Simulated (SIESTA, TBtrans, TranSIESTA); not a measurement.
# Transport through 2 layers of Ir in Fe(110), on the host's in-plane sites, part 2 of 2

Aim: the magnetoresistance of 2 layers of Ir in Fe(110), on the host's in-plane sites. The current runs along the third cell vector; the first and last atoms are layers of the leads.

SIESTA 5.4.2, TranSIESTA 5.4.2 and TBtrans 5.4.2; PBE, numerical atomic orbitals (DZP), PseudoDojo norm-conserving files converted to PSML; Green functions with half-infinite leads (the session's first sound run).

So far, conductance (G₀): step 4 (transmission at zero bias, case parallel) 0.458.

## Step 6: Self-consistent junction, 0 V, case antiparallel

This step: PBE, numerical atomic orbitals (DZP), PseudoDojo norm-conserving files converted to PSML; open system by non-equilibrium Green functions (TranSIESTA 5.4.2).

System of this step: 2 layers of Ir in Fe(110), on the host's in-plane sites, antiparallel. The cell holds 14 atoms: 12 Fe and 2 Ir. Cell: a = 2.830 Å, b = 2.451 Å, c = 29.131 Å, α = 90.0°, β = 90.0°, γ = 54.7°. Regions: left electrode layer, 4 atoms (4 Fe); scattering region, 6 atoms (4 Fe and 2 Ir); right electrode layer, 4 atoms (4 Fe). The structure's axis is c.

Changed here: antiparallel.

DEV.fdf

```
SystemLabel DEV
NumberOfAtoms 14
NumberOfSpecies 2
%block ChemicalSpeciesLabel
  1 26 Fe
  2 77 Ir
%endblock ChemicalSpeciesLabel
LatticeConstant 1.0 Ang
%block LatticeVectors
  2.830000 0.000000 0.000000
  1.415000 2.001112 0.000000
  0.000000 0.000000 29.130695
%endblock LatticeVectors
AtomicCoordinatesFormat Ang
%block AtomicCoordinatesAndAtomicSpecies
  0.000000 0.000000 1.000556 1
  1.415000 0.000000 3.001668 1
  0.000000 0.000000 5.002780 1
  1.415000 0.000000 7.003893 1
  0.000000 0.000000 9.005005 1
  1.415000 0.000000 11.006117 1
  0.000000 0.000000 13.286010 2
  1.415000 0.000000 15.844685 2
  0.000000 0.000000 18.124578 1
  1.415000 0.000000 20.125690 1
  0.000000 0.000000 22.126802 1
  1.415000 0.000000 24.127915 1
  0.000000 0.000000 26.129027 1
  1.415000 0.000000 28.130139 1
%endblock AtomicCoordinatesAndAtomicSpecies
%block DM.InitSpin
  1 2.50
  2 2.50
  3 2.50
  4 2.50
  5 2.50
  6 2.50
  9 -2.50
  10 -2.50
  11 -2.50
  12 -2.50
  13 -2.50
  14 -2.50
%endblock DM.InitSpin
XC.Functional GGA
XC.Authors PBE
PAO.BasisSize DZP
PAO.EnergyShift 0.01 Ry
PAO.SplitNorm 0.15
Mesh.Cutoff 300 Ry
ElectronicTemperature 300 K
Spin polarized
MaxSCFIterations 200
SCF.MustConverge true
SCF.DM.Tolerance 0.002
SCF.H.Tolerance 0.03 eV
TS.SCF.DM.Tolerance 0.0001
TS.SCF.H.Tolerance 2.205e-04 Ry
SCF.Mixer.Method Pulay
SCF.Mixer.Weight 0.05
SCF.Mixer.History 10
WriteMullikenPop 1
%block kgrid.MonkhorstPack
  10 0 0 0.0
  0 10 0 0.0
  0 0 2 0.0
%endblock kgrid.MonkhorstPack
%block TS.Elecs
  Left
  Right
%endblock TS.Elecs
%block TS.Elec.Left
  HS ELEC.TSHS
  DM-init bulk
  chemical-potential Left
  semi-inf-direction -A3
  electrode-position 1
  bulk true
  Eta 0.0001 eV
  Out-of-core true
  tbt.Out-of-core false
%endblock TS.Elec.Left
%block TS.Elec.Right
  HS ELECR.TSHS
  DM-init bulk
  chemical-potential Right
  semi-inf-direction +A3
  electrode-position end -1
  bulk true
  Eta 0.0001 eV
  Out-of-core true
  tbt.Out-of-core false
%endblock TS.Elec.Right
%block TS.ChemPots
  Left
  Right
%endblock TS.ChemPots
%block TS.ChemPot.Left
  mu V/2
  contour.eq
    begin
      C-Left
      T-Left
    end
%endblock TS.ChemPot.Left
%block TS.Contour.C-Left
  part circle
  from -120.0 eV + V/2 to -10 kT + V/2
  points 40
  method g-legendre
%endblock TS.Contour.C-Left
%block TS.Contour.T-Left
  part tail
  from prev to inf
  points 10
  method g-fermi
%endblock TS.Contour.T-Left
%block TS.ChemPot.Right
  mu -V/2
  contour.eq
    begin
      C-Right
      T-Right
    end
%endblock TS.ChemPot.Right
%block TS.Contour.C-Right
  part circle
  from -120.0 eV - V/2 to -10 kT - V/2
  points 40
  method g-legendre
%endblock TS.Contour.C-Right
%block TS.Contour.T-Right
  part tail
  from prev to inf
  points 10
  method g-fermi
%endblock TS.Contour.T-Right
TS.Elecs.Neglect.Principal true
TS.Contours.Eq.Pole 2.5 eV
%block TS.Contours.nEq
  neq
%endblock TS.Contours.nEq
%block TS.Contour.nEq.neq
  part line
  from -|V|/2 - 5 kT to |V|/2 + 5 kT
  delta 0.02 eV
  method mid-rule
%endblock TS.Contour.nEq.neq
Diag.ParallelOverK true
SaveElectrostaticPotential true
DM.UseSaveDM true
SolutionMethod transiesta
TS.Voltage 0 eV
TS.SCF.dQ.Converge false
TS.Contours.nEq.Eta 0.005 eV
```

Run with:

```console
$ OMP_NUM_THREADS=1 mpirun -n 4 siesta DEV.fdf > antiparallel.scf0.out
```

It took 15 min on 4 MPI ranks of Arm Neoverse V1, shared host; peak memory 0.97 GiB.

Numbers from this step:

```
orbitals                         : 266
excess charge of the open region : 0.025 e
```

Mulliken moment by atom:

```
atom  Mulliken moment (μB)
 Fe1                  2.18
 Fe2                  2.18
 Fe3                  2.18
 Fe4                  2.18
 Fe5                  2.28
 Fe6                  2.71
 Ir7                  0.25
 Ir8                 -0.25
 Fe9                 -2.71
Fe10                 -2.29
Fe11                 -2.18
Fe12                 -2.18
Fe13                 -2.18
Fe14                 -2.18
```

The open region is not held to a fixed charge; it ends 0.025 electron over neutrality, which is small.

## Step 7: Transmission at zero bias, case antiparallel

This step: PBE, numerical atomic orbitals (DZP), PseudoDojo norm-conserving files converted to PSML; open system by non-equilibrium Green functions (TBtrans 5.4.2).

TBT.fdf

```
TS.Voltage 0 eV
%block TBT.k
  18 0 0 0.0
  0 20 0 0.0
  0 0 1 0.0
%endblock TBT.k
%block TBT.Contour.line
  from -1.02 eV to 1.02 eV
  delta 0.04 eV
  method mid-rule
%endblock TBT.Contour.line
TBT.T.Bulk true
TBT.DOS.Gf true
TBT.T.Eig 0
TBT.Elecs.Eta 0.0001 eV
%include DEV.fdf
```

Run with:

```console
$ OMP_NUM_THREADS=1 mpirun -n 4 tbtrans TBT.fdf > antiparallel.tbt0.out
```

Wall time 3.5 min (4 MPI ranks); peak memory 0.27 GiB.

This step gave:

| Property | Result |
| --- | --- |
| transmission of spin up | 0.1529 |
| transmission of spin down | 0.1529 |
| conductance | 0.1498 G₀ |
| conductance per area | 2.05e14 S/m² |

Each spin. Transmission, up = down against energy, zero at the Fermi level:

```
energy (eV)  transmission, up = down
     -1.000                    0.292
     -0.960                    0.330
     -0.880                    0.423
     -0.840                    0.430
     -0.800                    0.427
     -0.720                    0.442
     -0.680                    0.458
     -0.640                    0.455
     -0.560                    0.421
     -0.520                    0.416
     -0.440                    0.382
     -0.400                    0.368
     -0.360                    0.343
     -0.280                    0.255
     -0.240                    0.242
     -0.200                    0.219
     -0.120                    0.151
     -0.080                    0.155
     -0.040                    0.161
      0.000                    0.153
      0.040                    0.143
      0.080                    0.127
      0.120                    0.110
      0.200                    0.126
      0.240                    0.121
      0.280                    0.118
      0.360                    0.124
      0.400                    0.121
      0.440                    0.128
      0.520                    0.142
      0.560                    0.144
      0.640                    0.142
      0.680                    0.135
      0.720                    0.146
      0.800                    0.193
      0.840                    0.216
      0.880                    0.232
      0.960                    0.241
      1.000                    0.248
```

The conductance is 0.150 G0, 0.33 times that of the case parallel. Per area that is a resistance of 0.00488 Ω µm².

## Step 8: Magnetoresistance

This step: magnetoresistance from the two alignments (SIESTA post-processed).

The two alignments give the magnetoresistance, (G parallel − G antiparallel) / G antiparallel.

This step gave:

```
conductance, parallel     : 0.4584 G₀
conductance, antiparallel : 0.1498 G₀
magnetoresistance         : 205.9 %
```

## Step 9: What came out

* conductance, parallel: 0.458 G₀
* conductance, antiparallel: 0.150 G₀
* magnetoresistance: 206 %

Turning one lead's moments takes the conductance from 0.458 to 0.150 G0, a magnetoresistance of (0.4584 − 0.1498) / 0.1498 = 206 %. In the case parallel the junction passes 49 % of what the lead's channels allow. Its spin polarisation (up − down)/(up + down) at the Fermi level is 41 %, and it runs from 36 to 42 % within 0.08 eV. The geometry stands as built, unrelaxed; at zero bias the first case bears forces up to 0.63 eV/Å on atoms away from the electrode layers. In the case antiparallel T(E), summed over spins, doesn't run one way near the Fermi level; it lies from 0.25 to 0.32 within 0.08 eV. The transverse mesh and the energy step were not refined, so the conductance is not shown to be converged. TranSIESTA warns that the electrodes have fewer than the 20 k-points along the current that it recommends. The film keeps the host's in-plane lattice and layer stacking, a strained phase that need not be stable. bcc stacking is not the stable structure of Ir, so the film is a hypothetical or metastable phase. Moments are collinear throughout. Spin-orbit coupling is left out. Of the session's 8 records, 1 is not shown: repeated electrode runs and relaxations, cycles of the same form as earlier ones, some side tests of settings, or summaries that rest on unsound runs.

[Logs are printed without paths, hosts, clocks, repeated set-up lines and the standing remarks that a program may print on its own settings, such as how far it seeks lower states.]

[Hosts, paths, dates, database ids (printed as entryN), source tags and the programs' standing remarks are cut or masked in the printed files.]
